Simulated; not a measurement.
**Charge state 0 of V_Ga-O_N in GaN (F-43m)**

Wanted: the geometry of V_Ga-O_N at charge 0 in GaN (F-43m), and the states that it brings. We take a cell of 54 host atoms with 1 site emptied and O put on another atom's site.

Main program and level: unnamed code; plane-wave PAW DFT, r2SCAN; relaxation and single points of a defect supercell.

## (1) The structure

The cell holds 53 atoms: 26 Ga, 26 N and 1 O. Cell: a = 9.542 Å, b = 9.542 Å, c = 9.542 Å, α = 60.0°, β = 60.0°, γ = 60.0°. It derives from GaN (space group F-43m). Nearest the centre at fractional (0.375, 0.542, 0.708): O30 at 0.97 Å, Ga46 at 2.45 Å, N34 at 2.45 Å, Ga29 at 2.45 Å, Ga25 at 2.45 Å, N18 at 2.45 Å, N35 at 2.45 Å, N28 at 3.33 Å.

As a file:

```xyz
53
Lattice="0.0000 6.7473 6.7473 6.7473 0.0000 6.7473 6.7473 6.7473 0.0000" Properties=species:S:1:pos:R:3 pbc="T T T"
Ga    0.0000    0.0000    0.0000
N     1.1245    1.1245    1.1245
Ga    2.2491    2.2491    0.0000
N     3.3736    3.3736    1.1245
Ga    4.4982    4.4982    0.0000
N     5.6227    5.6227    1.1245
Ga    2.2491    0.0000    2.2491
N     3.3736    1.1245    3.3736
Ga    4.4982    2.2491    2.2491
N     5.6227    3.3736    3.3736
Ga    6.7473    4.4982    2.2491
N     7.8718    5.6227    3.3736
Ga    4.4982    0.0000    4.4982
N     5.6227    1.1245    5.6227
Ga    6.7473    2.2491    4.4982
N     7.8718    3.3736    5.6227
Ga    8.9964    4.4982    4.4982
N    10.1209    5.6227    5.6227
Ga    0.0000    2.2491    2.2491
N     1.1245    3.3736    3.3736
Ga    2.2491    4.4982    2.2491
N     3.3736    5.6227    3.3736
Ga    4.4982    6.7473    2.2491
N     5.6227    7.8718    3.3736
Ga    2.2491    2.2491    4.4982
N     3.3736    3.3736    5.6227
Ga    4.4982    4.4982    4.4982
N     5.6227    5.6227    5.6227
Ga    6.7473    6.7473    4.4982
O     7.8718    7.8718    5.6227
Ga    4.4982    2.2491    6.7473
N     5.6227    3.3736    7.8718
Ga    6.7473    4.4982    6.7473
N     7.8718    5.6227    7.8718
N    10.1209    7.8718    7.8718
Ga    0.0000    4.4982    4.4982
N     1.1245    5.6227    5.6227
Ga    2.2491    6.7473    4.4982
N     3.3736    7.8718    5.6227
Ga    4.4982    8.9964    4.4982
N     5.6227   10.1209    5.6227
Ga    2.2491    4.4982    6.7473
N     3.3736    5.6227    7.8718
Ga    4.4982    6.7473    6.7473
N     5.6227    7.8718    7.8718
Ga    6.7473    8.9964    6.7473
N     7.8718   10.1209    7.8718
Ga    4.4982    4.4982    8.9964
N     5.6227    5.6227   10.1209
Ga    6.7473    6.7473    8.9964
N     7.8718    7.8718   10.1209
Ga    8.9964    8.9964    8.9964
N    10.1209   10.1209   10.1209
```

Known beforehand: the electronic dielectric constant, 6.00, and the static one, 10.56, computed on the host (DFPT, PBEsol, on the r2SCAN cell), and a cell off the functional's own equilibrium shifts the ionic part.

The cell's shortest repeat is 9.5 Å.

The run is spin-polarised, with the moment locked to 2 μB.

## (2) Relaxing the atoms, r2SCAN

Each atom starts 0.05 Å or so off its site in a random direction: a symmetric start keeps its symmetry, and would miss off-centre moves and Jahn–Teller distortions. Forces are taken on a 2×2×2 shifted mesh. The moment is locked at 2 μB to get this spin state; other moments, where tried, are runs of their own.

File q0_M2.relax/input.yaml:

```yaml
crystal:
  lattice:
    - [0.0, 6.74729083, 6.74729083]
    - [6.74729083, 0.0, 6.74729083]
    - [6.74729083, 6.74729083, 0.0]
  atoms:
    - { symbol: Ga, position: [0.0, 0.0, 0.0] }
    - { symbol: "N", position: [0.08333333, 0.08333333, 0.08333333] }
    - { symbol: Ga, position: [0.0, 0.0, 0.33333333] }
    - { symbol: "N", position: [0.08333333, 0.08333333, 0.41666667] }
    - { symbol: Ga, position: [0.0, 0.0, 0.66666667] }
    - { symbol: "N", position: [0.08333333, 0.08333333, 0.75] }
    - { symbol: Ga, position: [0.0, 0.33333333, 0.0] }
    - { symbol: "N", position: [0.08333333, 0.41666667, 0.08333333] }
    - { symbol: Ga, position: [0.0, 0.33333333, 0.33333333] }
    - { symbol: "N", position: [0.08333333, 0.41666667, 0.41666667] }
    - { symbol: Ga, position: [0.0, 0.33333333, 0.66666667] }
    - { symbol: "N", position: [0.08333333, 0.41666667, 0.75] }
    - { symbol: Ga, position: [0.0, 0.66666667, 0.0] }
    - { symbol: "N", position: [0.08333333, 0.75, 0.08333333] }
    - { symbol: Ga, position: [0.0, 0.66666667, 0.33333333] }
    - { symbol: "N", position: [0.08333333, 0.75, 0.41666667] }
    - { symbol: Ga, position: [0.0, 0.66666667, 0.66666667] }
    - { symbol: "N", position: [0.08333333, 0.75, 0.75] }
    - { symbol: Ga, position: [0.33333333, 0.0, 0.0] }
    - { symbol: "N", position: [0.41666667, 0.08333333, 0.08333333] }
    - { symbol: Ga, position: [0.33333333, 0.0, 0.33333333] }
    - { symbol: "N", position: [0.41666667, 0.08333333, 0.41666667] }
    - { symbol: Ga, position: [0.33333333, 0.0, 0.66666667] }
    - { symbol: "N", position: [0.41666667, 0.08333333, 0.75] }
    - { symbol: Ga, position: [0.33333333, 0.33333333, 0.0] }
    - { symbol: "N", position: [0.41666667, 0.41666667, 0.08333333] }
    - { symbol: Ga, position: [0.33333333, 0.33333333, 0.33333333] }
    - { symbol: "N", position: [0.41666667, 0.41666667, 0.41666667] }
    - { symbol: Ga, position: [0.33333333, 0.33333333, 0.66666667] }
    - { symbol: O, position: [0.41666667, 0.41666667, 0.75] }
    - { symbol: Ga, position: [0.33333333, 0.66666667, 0.0] }
    - { symbol: "N", position: [0.41666667, 0.75, 0.08333333] }
    - { symbol: Ga, position: [0.33333333, 0.66666667, 0.33333333] }
    - { symbol: "N", position: [0.41666667, 0.75, 0.41666667] }
    - { symbol: "N", position: [0.41666667, 0.75, 0.75] }
    - { symbol: Ga, position: [0.66666667, 0.0, 0.0] }
    - { symbol: "N", position: [0.75, 0.08333333, 0.08333333] }
    - { symbol: Ga, position: [0.66666667, 0.0, 0.33333333] }
    - { symbol: "N", position: [0.75, 0.08333333, 0.41666667] }
    - { symbol: Ga, position: [0.66666667, 0.0, 0.66666667] }
    - { symbol: "N", position: [0.75, 0.08333333, 0.75] }
    - { symbol: Ga, position: [0.66666667, 0.33333333, 0.0] }
    - { symbol: "N", position: [0.75, 0.41666667, 0.08333333] }
    - { symbol: Ga, position: [0.66666667, 0.33333333, 0.33333333] }
    - { symbol: "N", position: [0.75, 0.41666667, 0.41666667] }
    - { symbol: Ga, position: [0.66666667, 0.33333333, 0.66666667] }
    - { symbol: "N", position: [0.75, 0.41666667, 0.75] }
    - { symbol: Ga, position: [0.66666667, 0.66666667, 0.0] }
    - { symbol: "N", position: [0.75, 0.75, 0.08333333] }
    - { symbol: Ga, position: [0.66666667, 0.66666667, 0.33333333] }
    - { symbol: "N", position: [0.75, 0.75, 0.41666667] }
    - { symbol: Ga, position: [0.66666667, 0.66666667, 0.66666667] }
    - { symbol: "N", position: [0.75, 0.75, 0.75] }
  host:
    repeats: [3, 3, 3]
    atoms:
      - { symbol: Ga, position: [0.0, 0.0, 0.0] }
      - { symbol: "N", position: [0.25, 0.25, 0.25] }
basis:
  ecutwfc: 500
  xc_grid: 2
hamiltonian:
  xc: r2scan
  pseudopotentials: { kind: paw, paw: { folder: soft_1 } }
kpoints:
  mp_grid: { grid: [2, 2, 2], shift: [0.5, 0.5, 0.5] }
magnetization:
  spin_polarized: true
  initial_magnetization: 2
  spin_locking: { lock_magnetization: hard }
scf:
  occupations: { method: fixed }
  max_iter: 100
output:
  forces: true
  charged_corrections:
    epsilon: 6.0
    static_epsilon: 10.56
    defect_position: [0.375, 0.541667, 0.708333]
relax:
  f_tol: 0.02
  max_steps: 80
  random_displacement: { amplitude: 0.05, seed: 7081 }
checkpoint:
  write: "../q0_M2.relax.run"
  compress: false
  write_wavefunctions: true
  write_every: 100000
```

Launch:

```bash
dft run input.yaml --threads 4 --pin off --max-ram 15073MiB --backend cpu --events-out ev --progress --plain --runs-dir out
```

Numbers of over 12 decimals in the logs are rounded to 6 here.

Log:

```text
[... repeated set-up lines and file paths are left out, and long positions are rounded to six places ...]
Warning: This run holds its total moment fixed (magnetization.spin_locking.lock_magnetization: hard) and mixes its density by anderson or broyden (scf.mixing.algorithm, typed or taken by auto). [...]
Engine: dft, aarch64-unknown-linux-gnu
Pseudopotentials: kind: paw
Pseudopotential: Ga, paw, valence charge 13, recommended cutoff 500 eV (meta_gga), soft_1/Ga.paw
Pseudopotential: N, paw, valence charge 5, recommended cutoff 500 eV (meta_gga), soft_1/N.paw
Pseudopotential: O, paw, valence charge 6, recommended cutoff 500 eV (meta_gga), soft_1/O.paw
Functional definition: r2SCAN
  parameter k0 = 0.174
  parameter k1 = 0.065
  parameter a1 = 4.9479
  exchange = r2scan_x(k0 = k0, k1 = k1, a1 = a1)
  correlation = r2scan_c
Crystal: 53 atoms, lattice volume = 614.353 Å³
Basis set: ecut = 500 eV, 15593 PW (Γ), exchange–correlation on 144×144×144 points (8 copies of the dense FFT grid, shifted against one another)
Bands: 291, of which v1, the nominal top of the filled ones, is band 237 counted from 1 (236 counted from 0)
Symmetry: 1 space group operations
k-points: 4 of 8 (time reversal used)
Non-local potential: Ga, projectors of the file, l = 0: 2, l = 1: 2, l = 2: 3, l = 3: 1
Non-local potential: N, projectors of the file, l = 0: 2, l = 1: 2, l = 2: 1
Non-local potential: O, projectors of the file, l = 0: 2, l = 1: 2, l = 2: 1
PAW form: soft (Blöchl's): semilocal exchange-correlation on the pseudo side does not see the compensation charge
PAW frozen core: Ga, regenerated for the run's functional (the file was generated under x = pbe(κ = 0.804, μ = 0.219515), c = pbe(β = 0.066725))
PAW frozen core: N, regenerated for the run's functional (the file was generated under x = pbe(κ = 0.804, μ = 0.219515), c = pbe(β = 0.066725))
PAW frozen core: O, regenerated for the run's functional (the file was generated under x = pbe(κ = 0.804, μ = 0.219515), c = pbe(β = 0.066725))
PAW one-centre angular grid: Ga, 590 points (default); XC on 160 Gauss nodes
PAW one-centre angular grid: N, 302 points (default); XC on 160 Gauss nodes
PAW one-centre angular grid: O, 302 points (default); XC on 160 Gauss nodes
Initial density: superposition of atomic densities (chi_scale 0.1, normalization cell, long waves kept (reshape's long-wave potential 0.36 eV rms))
Starting moments: Σ|m| = 2 μB on 53 of 53 sites
Initial wavefunctions: pseudopotential atomic-orbital guess
Functional: x = r2scan, c = r2scan; τ floored in thin density (d = 2e-4 eV/Å³)
SCF iter   1: F=—  HF=-109162.745805 eV  |F-HF|=—  |Δ(HF+E_count)|=         —  Δρ=6.70e-2 (↑5.72e-2 ↓6.70e-2)  dr2=8.70e1  dr2_τ=2.00e0  dr2_m=9.38e-1  M=2.000 μB ∫|m|=2.137 μB  β_m=1.20  ethr=3.10e-3  ⟨swp⟩=4.0  Hψ=6189  notcnv=0  defer=402
preconditioner: auto → Resta (q_TF=auto, 2.613 Å⁻¹)  ε∞=4.4  [insulator: Δε(μ)=0.166 eV  Ē_g=17.698 eV  n_scr=168 (ndim 8)  ℏωp=32.6 eV  f_vac=0.002  ε∞_Penn≈4.4]
spin=Collinear: Resta preconditioning applied to the charge; magnetization (m = ρ↑ − ρ↓) channel mixes plain (no charge-response kernel on spin).
SCF iter   2: F=—  HF=-109149.594786 eV  |F-HF|=—  |Δ(HF+E_count)|=    1.32e1  Δρ=3.98e-2 (↑3.77e-2 ↓3.98e-2)  dr2=2.47e1  dr2_τ=2.53e-1  dr2_m=7.37e-1  M=2.000 μB ∫|m|=2.369 μB  β_m=1.20  ethr=3.10e-3  ⟨swp⟩=3.0  Hψ=4483  notcnv=0  defer=413  κ⁻¹=1.0e0(r=1)
SCF iter   3: F=—  HF=-109148.387939 eV  |F-HF|=—  |Δ(HF+E_count)|=    1.21e0  Δρ=2.31e-2 (↑2.31e-2 ↓2.31e-2)  dr2=8.54e0  dr2_τ=4.02e-2  dr2_m=5.24e-2  M=2.000 μB ∫|m|=2.440 μB  β_m=1.20  ethr=3.10e-3  ⟨swp⟩=2.0  Hψ=4233  notcnv=0  defer=407  κ⁻¹=1.4e-1(r=2)
SCF iter   4: F=—  HF=-109148.108966 eV  |F-HF|=—  |Δ(HF+E_count)|=   2.79e-1  Δρ=1.14e-2 (↑1.14e-2 ↓1.11e-2)  dr2=1.82e0  dr2_τ=1.94e-2  dr2_m=1.36e-2  M=2.000 μB ∫|m|=2.418 μB  β_m=1.20  ethr=1.80e-3  ⟨swp⟩=2.1  Hψ=4321  notcnv=0  defer=409  κ⁻¹=2.3e-2(r=3)
SCF iter   5: F=—  HF=-109148.108064 eV  |F-HF|=—  |Δ(HF+E_count)|=   9.01e-4  Δρ=6.40e-3 (↑5.77e-3 ↓6.40e-3)  dr2=6.20e-1  dr2_τ=6.23e-3  dr2_m=8.75e-3  M=2.000 μB ∫|m|=2.380 μB  β_m=1.20  ethr=3.84e-4  ⟨swp⟩=2.0  Hψ=2953  notcnv=0  defer=415  κ⁻¹=5.9e-3(r=4)
SCF iter   6: F=—  HF=-109148.090165 eV  |F-HF|=—  |Δ(HF+E_count)|=   1.79e-2  Δρ=2.77e-3 (↑2.55e-3 ↓2.77e-3)  dr2=1.74e-1  dr2_τ=1.27e-3  dr2_m=1.70e-3  M=2.000 μB ∫|m|=2.371 μB  β_m=1.20  ethr=1.31e-4  ⟨swp⟩=2.4  Hψ=3857  notcnv=0  defer=416  κ⁻¹=1.4e-3(r=5)
SCF iter   7: F=—  HF=-109148.103413 eV  |F-HF|=—  |Δ(HF+E_count)|=   1.32e-2  Δρ=1.86e-3 (↑1.69e-3 ↓1.86e-3)  dr2=4.18e-2  dr2_τ=8.50e-4  dr2_m=3.22e-3  M=2.000 μB ∫|m|=2.374 μB  β_m=1.20  ethr=3.66e-5  ⟨swp⟩=2.8  Hψ=3833  notcnv=0  defer=416  κ⁻¹=5.1e-4(r=6)
SCF iter   8: F=—  HF=-109148.118202 eV  |F-HF|=—  |Δ(HF+E_count)|=   1.48e-2  Δρ=1.75e-3 (↑1.20e-3 ↓1.75e-3)  dr2=3.39e-2  dr2_τ=4.01e-4  dr2_m=2.29e-3  M=2.000 μB ∫|m|=2.372 μB  β_m=1.20  ethr=8.82e-6  ⟨swp⟩=2.6  Hψ=3678  notcnv=0  defer=416  κ⁻¹=1.3e-4(r=7)
SCF iter   9: F=—  HF=-109148.122212 eV  |F-HF|=—  |Δ(HF+E_count)|=   4.01e-3  Δρ=1.02e-3 (↑9.85e-4 ↓1.02e-3)  dr2=1.21e-2  dr2_τ=8.24e-5  dr2_m=1.38e-4  M=2.000 μB ∫|m|=2.370 μB  β_m=1.20  ethr=7.15e-6  ⟨swp⟩=3.0  Hψ=3704  notcnv=0  defer=416  κ⁻¹=3.4e-5(r=8)
[...]
relax step   2: F+E_penalty+E_count = -109149.48901340 eV  Δ(F+E_penalty+E_count) = -1.361e0 eV  max|allowed force component| = 8.857e-1 eV/Å  Δτ_max = 0.1492 Å  (10 SCF iters, dr2 threshold 1.00e-4 eV, accepted)
relax step   3: F+E_penalty+E_count = -109149.88857645 eV  Δ(F+E_penalty+E_count) = -3.996e-1 eV  max|allowed force component| = 8.142e-2 eV/Å  Δτ_max = 0.0592 Å  (9 SCF iters, dr2 threshold 4.90e-5 eV, accepted)
relax step   4: F+E_penalty+E_count = -109149.88500191 eV  Δ(F+E_penalty+E_count) = +3.575e-3 eV  max|allowed force component| = 1.670e-1 eV/Å  Δτ_max = 0.0265 Å  (12 SCF iters, dr2 threshold 4.14e-7 eV, rejected (line search))
relax step   5: F+E_penalty+E_count = -109149.89128512 eV  Δ(F+E_penalty+E_count) = -2.709e-3 eV  max|allowed force component| = 2.662e-2 eV/Å  Δτ_max = 0.0133 Å  (13 SCF iters, accepted)
[...]
relax step   6: F+E_penalty+E_count = -109149.89162415 eV  Δ(F+E_penalty+E_count) = -3.390e-4 eV  max|allowed force component| = 1.230e-2 eV/Å  Δτ_max = 0.0040 Å  (10 SCF iters, accepted)
NSCF: frozen V_eff on 4 k-points
the band table was solved once a step of the walk had ended and its energy, with any forces and stress, was formed, with the checks that follow a solve (9183 applications of the Hamiltonian). They found nothing against the state; [...]
iter 1 solved again at ethr=1.76e-11 eV; its pass at ethr=3.10e-3 eV (dr2=8.33e-8 eV) is discarded
SCF iter   1: F=—  HF=-109149.891624 eV  |F-HF|=—  |Δ(HF+E_count)|=         —  Δρ=2.11e-6 (↑1.85e-6 ↓2.11e-6)  dr2=8.33e-8  dr2_τ=3.68e-10  dr2_m=7.35e-10  M=2.000 μB ∫|m|=2.373 μB  β_m=1.20  ethr=1.76e-11  ⟨swp⟩=1.0  Hψ=6472  notcnv=0
SCF iter   2: F=-109149.891624 eV  HF=-109149.891624 eV  |F-HF|=5.89e-9  |Δ(HF+E_count)|=  1.46e-10  Δρ=1.46e-6 (↑1.41e-6 ↓1.46e-6)  dr2=4.54e-8  dr2_τ=1.98e-10  dr2_m=1.22e-10  M=2.000 μB ∫|m|=2.373 μB  ethr=1.76e-11  ⟨swp⟩=3.0  Hψ=4273  notcnv=0
SCF 7 converged in 2 iterations: F = -109149.891624 eV  dr2 = 4.54e-8
NSCF: frozen V_eff on 4 k-points
the band table was solved once a step of the walk had ended and its energy, with any forces and stress, was formed, with the checks that follow a solve (7122 applications of the Hamiltonian). They found nothing against the state; [...]
SCF converged after 2 iterations
Stability not checked: this state was not tested for a lower state beside it, because the mixer in use, unlike msr1, does not test its closes by its own steps (another_mixer; see scf.mixing.algorithm and scf.lower_state_search)
Magnetization: 2.0000 μB (238.0000 up, 236.0000 down)
Absolute magnetization: 2.3752 μB (∫|ρ↑−ρ↓|, with the PAW one-centre terms)
Spin contamination: 0.0255 ħ² per cell (⟨S²⟩ above its minimum at these occupations)
Per-site moments (μB) at R_I (Å): [(8.151425293136004e-5, 0.803018), (0.000853355, 0.802623), (0.000100405, 0.803216), [... 50 left out ...]
Free energy (F): -109149.891624 eV
Harris-Foulkes:  -109149.891624 eV  (|F-HF|=5.89e-9)
Internal energy: -109149.891624 eV  (E = F + TS)
E sigma→0 (E₀):  -109149.891624 eV
Fermi energy:    9.282700 (↑ 8.850043, ↓ 9.282700) eV
--- Per-component energies (eV) ---
  E_band       = -605.883833
  E_kinetic    = 6415.244552
  E_local      = -38872.288157  (includes V_loc(G=0)·N_el)
  E_nonlocal   = -1323.743200
  E_hartree    = 24254.589423
  E_xc         = -3079.378829
  E_vxc        = -3737.855276  (∫ρ·V_xc dr)
  E_paw        = -55842.571235  (= ΣΔE_a)
  E_vpaw       = -11801.836401  (= ΣTr[D̂ρ^β])
  E_aug_tail   = 0.000728  (compensation charges beyond the density's cutoff)
  E_vtau       = 205.412130  (kinetic-family band-sum trace: ∫τ·v_τ [+ j·A + Jᵃ·Aᵃ] dr)
  E_ewald      = -40683.964582
  E_core_change = -17.780325  (= ΣΔE_core)
  E_smearing   = -0.000000  (= −TS)
  E_closure    = -0.000000  (closes the sum)
  Σ components = -109149.891624   (vs F -109149.891624, Δ=0.00e0)
--- Forces (eV/Å), atoms counted from 1 ---
  atom   1  Ga     0.00309032    -0.00152109    -0.00336551
  atom   2  N     -0.00090020     0.00006904     0.00026929
  [... 9 atoms left out ...]
  atom  12  N      0.00347261     0.00087772     0.00052421
  [... 5 atoms left out ...]
  atom  18  N     -0.00280602     0.00214322    -0.00256045
  [... 6 atoms left out ...]
  atom  25  Ga     0.00058458     0.00884636     0.00002929
  [... 2 atoms left out ...]
  atom  28  N      0.00106500     0.00125526    -0.00176518
  atom  29  Ga    -0.00879563    -0.00236875     0.00388603
  atom  30  O      0.00113355    -0.00207606     0.00069009
  [... 2 atoms left out ...]
  atom  33  Ga     0.00150584     0.00584772     0.00441105
  atom  34  N      0.00165423     0.00013203    -0.00249599
  atom  35  N     -0.00031853    -0.00329538    -0.00090836
  [... 10 atoms left out ...]
  atom  46  Ga    -0.00257173    -0.00003300     0.00215845
  [... 7 atoms left out ...]
  max |Σ_I F_I| component: 3.82e-3 eV/Å
--- Band table (eV; the first three rows and the last of 8) ---
  k-point 0 ↑: bands = ["-10.5456", "-7.7010", "-7.2560", "-7.0968", [... 283 left out ...] "18.3076", "18.4889", "18.6417", "19.5433"]
  k-point 1 ↑: bands = ["-10.5453", "-7.5368", "-7.3681", "-7.2336", [... 283 left out ...] "18.1340", "18.1991", "18.7495", "18.9724"]
  [... further k-points left out ...]
--- Relaxed structure (6 steps of the walk, 5 accepted, 0 SCFs on fresh bases) ---
  F+E_penalty+E_count = -109149.89162415 eV   max|allowed force component| = 1.230e-2 eV/Å
  atoms:
    - { symbol: Ga, position: [0.000246, -0.001052, -2.644497239800487e-5] }
    - { symbol: N, position: [0.083570, 0.082156, 0.083687] }
    [... 9 atoms left out ...]
    - { symbol: N, position: [0.084741, 0.415426, 0.750392] }
    [... 5 atoms left out ...]
    - { symbol: N, position: [0.057961, 0.758417, 0.758100] }
    [... 6 atoms left out ...]
    - { symbol: Ga, position: [0.333052, 0.331378, 0.002275] }
    [... 2 atoms left out ...]
    - { symbol: N, position: [0.416765, 0.415446, 0.418366] }
    - { symbol: Ga, position: [0.332963, 0.330338, 0.666679] }
    - { symbol: O, position: [0.424883, 0.390705, 0.758429] }
    [... 2 atoms left out ...]
    - { symbol: Ga, position: [0.331508, 0.664702, 0.335190] }
    - { symbol: N, position: [0.424771, 0.758616, 0.390855] }
    - { symbol: N, position: [0.422284, 0.756258, 0.755827] }
    [... 10 atoms left out ...]
    - { symbol: Ga, position: [0.668763, 0.331268, 0.666708] }
    [... 7 atoms left out ...]
```

It took 16 min on 4 threads of Arm Neoverse V2, shared host; peak memory 6 GiB.

Relaxation path:

```tsv
step	energy less that of the first step (eV)	largest force component (eV/Å)
1	0.0000	2.0804
2	-1.3607	0.8857
3	-1.7602	0.0814
4	-1.7566	0.1670
5	-1.7629	0.0266
6	-1.7633	0.0123
```

Relaxation step 4 was tried and not accepted.

The atoms that moved most (Å, from the sites as typed, ahead of the random displacement, the mean shift of all atoms taken out):

```tsv
atom	dx	dy	dz	length
N34	-0.111	-0.120	0.120	0.203
N18	0.117	-0.117	-0.107	0.197
O30	-0.113	0.111	-0.113	0.195
N35	0.087	0.076	0.087	0.145
Ga31	-0.017	-0.023	-0.002	0.029
Ga52	-0.002	-0.022	-0.017	0.028
Ga21	0.024	-0.002	0.008	0.025
Ga5	0.007	0.000	0.022	0.023
```

The largest force component ends at 0.0123 eV/Å, within the tolerance of 0.02 eV/Å. The energy fell by 1.76 eV, counted from the randomly displaced start.

Neighbours of the ideal centre at the end:

```tsv
atom	distance (Å)
O30	1.176
Ga46	2.470
Ga25	2.471
Ga29	2.481
N35	2.580
N18	2.635
N34	2.638
Ga52	3.294
Ga31	3.295
N47	3.315
N45	3.315
N26	3.316
N8	3.318
Ga13	3.318
Ga50	3.318
N28	3.319
```

(Continued in part 2 of 2.)

[Logs are printed without paths, hosts, clocks, repeated set-up lines and the standing remarks that a program may print on its own settings, such as how far it seeks lower states.]

[Hosts, paths, dates, database ids (printed as entryN), source tags and the programs' standing remarks are cut or masked in the printed files.]

[A defect's name tells the site on which it was built; relaxed atoms can leave that site.]

[For some hosts the program warned that the k-mesh of the response run may be too coarse for force constants and the static dielectric constant; such warnings are not shown here.]
